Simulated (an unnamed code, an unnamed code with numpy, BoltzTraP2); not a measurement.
# Sr2SeO (invented, started as CuAu-ordered zincblende): deformation potentials from strained cells, part 2 of 2

Wanted: volume and shear deformation potentials of Sr2SeO (invented, started as CuAu-ordered zincblende), with elastic constants from the same runs. The cell was relaxed beforehand at this level; its volume lies 32.1 % under that of the starting entry.

unnamed code; DFT LDA, scalar-relativistic, plane waves, PAW.

So far. Step 5 (Strained cell: uniform, -0.5 %): The pressure is 0.99 GPa.

### Step 8. Strained cell: along z, +0.5 %

A stretch along z gives the potentials and stresses for that axis.

The cell differs from the one that the last finished run ended in (a 4.809 → 4.833 Å, c 4.057 → 4.078 Å).

input.yaml reads:

```yaml
crystal:
  lattice:
    - [4.8327060854, 0.0, 0.0]
    - [0.0, 4.8327060854, 0.0]
    - [0.0, 0.0, 4.0775887615]
  atoms:
    - { symbol: O, position: [0.0, 0.0, 0.0] }
    - { symbol: Se, position: [0.5, 0.5, 0.5] }
    - { symbol: Sr, position: [0.0, 0.5, -6.9929e-05] }
    - { symbol: Sr, position: [0.5, 0.0, 1.000069929] }
kpoints:
  mp_grid: { grid: [6, 6, 6] }
hamiltonian:
  xc: lda
scf:
  occupations: { method: gaussian, width: 0.01 }
  n_extra_bands: 8
output:
  forces: true
  stress: true
  eigenvalues: true
  eigenstates: { kpoints: [[0.0, 0.0, 0.0], [0.0, 0.0, 0.0]] }
  write_potential: true
  volumetric_format: npy
relax:
  adjacent_minimum: "off"
  f_tol: 0.002
  max_steps: 30
```

Started as:

```sh
dft run input.yaml --threads 2 --pin off --max-ram 5120MiB --backend cpu --events-out ev --progress --plain --runs-dir out
```

Numbers of over 12 decimals in the logs are rounded to 6 here.

The program printed:

```text
[...]
Crystal: 4 atoms, lattice volume = 95.232 Å³
Basis set: ecut = 420 eV, 1865 PW (Γ)
Bands: 29, of which v1, the nominal top of the filled ones, is band 21 counted from 1 (20 counted from 0)
Symmetry: 8 space group operations
[...]
k-points: 40 of 216 (time reversal used)
[...]
--- Relaxed structure (2 steps of the walk, 2 accepted, 0 SCFs on fresh bases) ---
  F+E_penalty+E_count = -12833.61631063 eV   max|allowed force component| = 3.025e-6 eV/Å
  atoms:
    - { symbol: O, position: [0.0, 0.0, 0.0] }
    - { symbol: Se, position: [0.500000, 0.500000, 0.5] }
    - { symbol: Sr, position: [0.0, 0.500000, -6.9929e-5] }
    - { symbol: Sr, position: [0.500000, 0.0, 1.000069929] }
[key lines of the parts left out:]
SCF converged after 2 iterations
Free energy (F): -12833.616311 eV
Fermi energy:    7.813327 eV
P = ⅓ Tr σ = -0.1915 GPa (-1.915 kbar)
```

Run time: 5.7 s. Hardware: 2 threads of Intel Xeon Platinum 8559C (Emerald Rapids), shared host; peak memory 0.44 GiB; 11 s of CPU time.

From the run's Fermi level; bands 1 to 21 are filled. Levels at the listed points:

```csv
k1,k2,k3,band 19 (eV),band 20 (eV),band 21 (eV),band 22 (eV),band 23 (eV),band 24 (eV)
0,0,0,-0.8873,-0.8005,-0.8005,0.8004,1.938,2.063
0,0,0,-0.8873,-0.8005,-0.8005,0.8004,1.938,2.063
```

### Step 9. Strained cell: along z, -0.5 %

The same strain reversed: the difference of the two runs gives the linear term.

The cell differs from the one that the last finished run ended in (c 4.078 → 4.037 Å).

input.yaml: that of step 8 with these lines changed.

```diff
@@ -4,3 +4,3 @@
     - [0.0, 4.8327060854, 0.0]
-    - [0.0, 0.0, 4.0775887615]
+    - [0.0, 0.0, 4.037015739]
   atoms:
```

The program printed:

```text
[...]
Crystal: 4 atoms, lattice volume = 94.285 Å³
Basis set: ecut = 420 eV, 1865 PW (Γ)
Bands: 29, of which v1, the nominal top of the filled ones, is band 21 counted from 1 (20 counted from 0)
Symmetry: 8 space group operations
[...]
k-points: 40 of 216 (time reversal used)
[...]
--- Relaxed structure (2 steps of the walk, 2 accepted, 0 SCFs on fresh bases) ---
  F+E_penalty+E_count = -12833.61624802 eV   max|allowed force component| = 3.044e-5 eV/Å
  atoms:
    - { symbol: O, position: [0.0, 0.0, 0.0] }
    - { symbol: Se, position: [0.500000, 0.500000, 0.5] }
    - { symbol: Sr, position: [0.0, 0.500000, -6.992900000000001e-5] }
    - { symbol: Sr, position: [0.500000, 0.0, 1.000069929] }
[key lines of the parts left out:]
SCF converged after 2 iterations
Free energy (F): -12833.616248 eV
Fermi energy:    7.928931 eV
P = ⅓ Tr σ = 0.2147 GPa (2.147 kbar)
```

Wall time 6.7 s (2 threads); peak memory 0.44 GiB; 13 s of CPU time.

From the run's Fermi level; bands 1 to 21 are filled. Levels at the listed points:

```csv
k1,k2,k3,band 19 (eV),band 20 (eV),band 21 (eV),band 22 (eV),band 23 (eV),band 24 (eV)
0,0,0,-0.8673,-0.7943,-0.7943,0.7943,2.013,2.049
0,0,0,-0.8673,-0.7943,-0.7943,0.7943,2.013,2.049
```

### Step 10. Deformation potentials

Levels of different cells share no zero. Differences between bands need none; single edges are taken against the potential at the nuclei and a deep semicore band.

This step: DFT LDA, scalar-relativistic, plane waves, PAW (unnamed code with numpy post-processing).

Numbers from this step:

```yaml
modulus_for_uniform_scaling_voigt: 63.3 GPa
conduction_volume_potential: 2.073 eV, from the deepest semicore band
valence_volume_potential: -0.675 eV, from the deepest semicore band
longitudinal_constants: 153.2, 153.2, 85.1 GPa, along x, y and z of the run's Cartesian frame, ions relaxed
effective_acoustic_potentials: 2.13, 2.45 eV, electrons and holes, as the scattering model takes them: the volume part, with a shear part where a uniaxial potential or b and d were obtained; below cubic symmetry the r.m.s. over the strain directions that were run, each counted once
bulk_modulus: 55.6 GPa
volume_deformation_potential_of_the_gap: 2.748 eV, dE_gap/dlnV
pressure_coefficient_of_the_gap: -40.2 meV/GPa
```

Central differences at +-0.005; hydro per unit volume strain; mean over a degenerate set; potential at the nuclei: smooth potential under a Gaussian of 0.2 Å, mean over atoms; neither reference gives absolute potentials. Deformation, by row:

```csv
strain,band,point,kx (Å⁻¹),ky (Å⁻¹),kz (Å⁻¹),"dE/d(strain), from the electrostatic potential at the nuclei (eV)",the same from the deepest semicore band (eV),lowest branch less the mean (eV),highest branch less the mean (eV)
hydro,conduction,Γ,0,0,0,3.947,2.073,-,-
hydro,valence,Γ,0,0,0,1.198,-0.675,0,0
xx,conduction,Γ,0,0,0,5.062,3,-,-
xx,valence,Γ,0,0,0,1.577,-0.485,-3.279,3.279
zz,conduction,Γ,0,0,0,1.705,0.221,-,-
zz,valence,Γ,0,0,0,0.474,-1.01,0,0
```

One per cent more volume, by uniform scaling, moves the gap of 1.60 eV by +27 meV.

### Step 11. Outcome

```yaml
modulus_for_uniform_scaling_voigt: 63.3 GPa
conduction_volume_potential: 2.073 eV, from the deepest semicore band
valence_volume_potential: -0.675 eV, from the deepest semicore band
longitudinal_constants: 153.2, 153.2, 85.1 GPa, along x, y and z of the run's Cartesian frame, ions relaxed
effective_acoustic_potentials: 2.13, 2.45 eV, electrons and holes, as the scattering model takes them: the volume part, with a shear part where a uniaxial potential or b and d were obtained; below cubic symmetry the r.m.s. over the strain directions that were run, each counted once
bulk_modulus: 55.6 GPa
volume_deformation_potential_of_the_gap: 2.748 eV, dE_gap/dlnV
pressure_coefficient_of_the_gap: -40.2 meV/GPa
```

What this shows: The gap changes by 2.75 eV per unit of uniform volume strain, and by -40 meV per GPa of hydrostatic pressure. Uniform shrinking of the cell narrows the gap. Pressure strains the axes unevenly, so the pressure coefficient follows from the strain along each axis and is not the volume potential over the bulk modulus. Differences between bands need no reference. Shifts of a single edge depend on the reference, and neither one used here is absolute. Spin–orbit coupling is left out, which can shift and split bands of the heavier elements. The structure was built on a prototype and is not known to exist; its stability against other structures was not tested. Heavy hole masses rest on level differences of a few meV, which the changing plane-wave count disturbs at this cutoff; they can be off by a quarter. Below cubic symmetry pressure strains the axes unequally, so the pressure coefficient is built from the potentials along the axes and differs from −a/B. The relaxation ended in space group P4/mmm.

[Launcher and loader lines and one remark on files are left out of these logs.]

[Logs are printed without paths, hosts, clocks, repeated set-up lines and the standing remarks that a program may print on its own settings, such as how far it seeks lower states.]

[Hosts, paths, dates, database ids (printed as entryN), source tags and the programs' standing remarks are cut or masked in the printed files.]
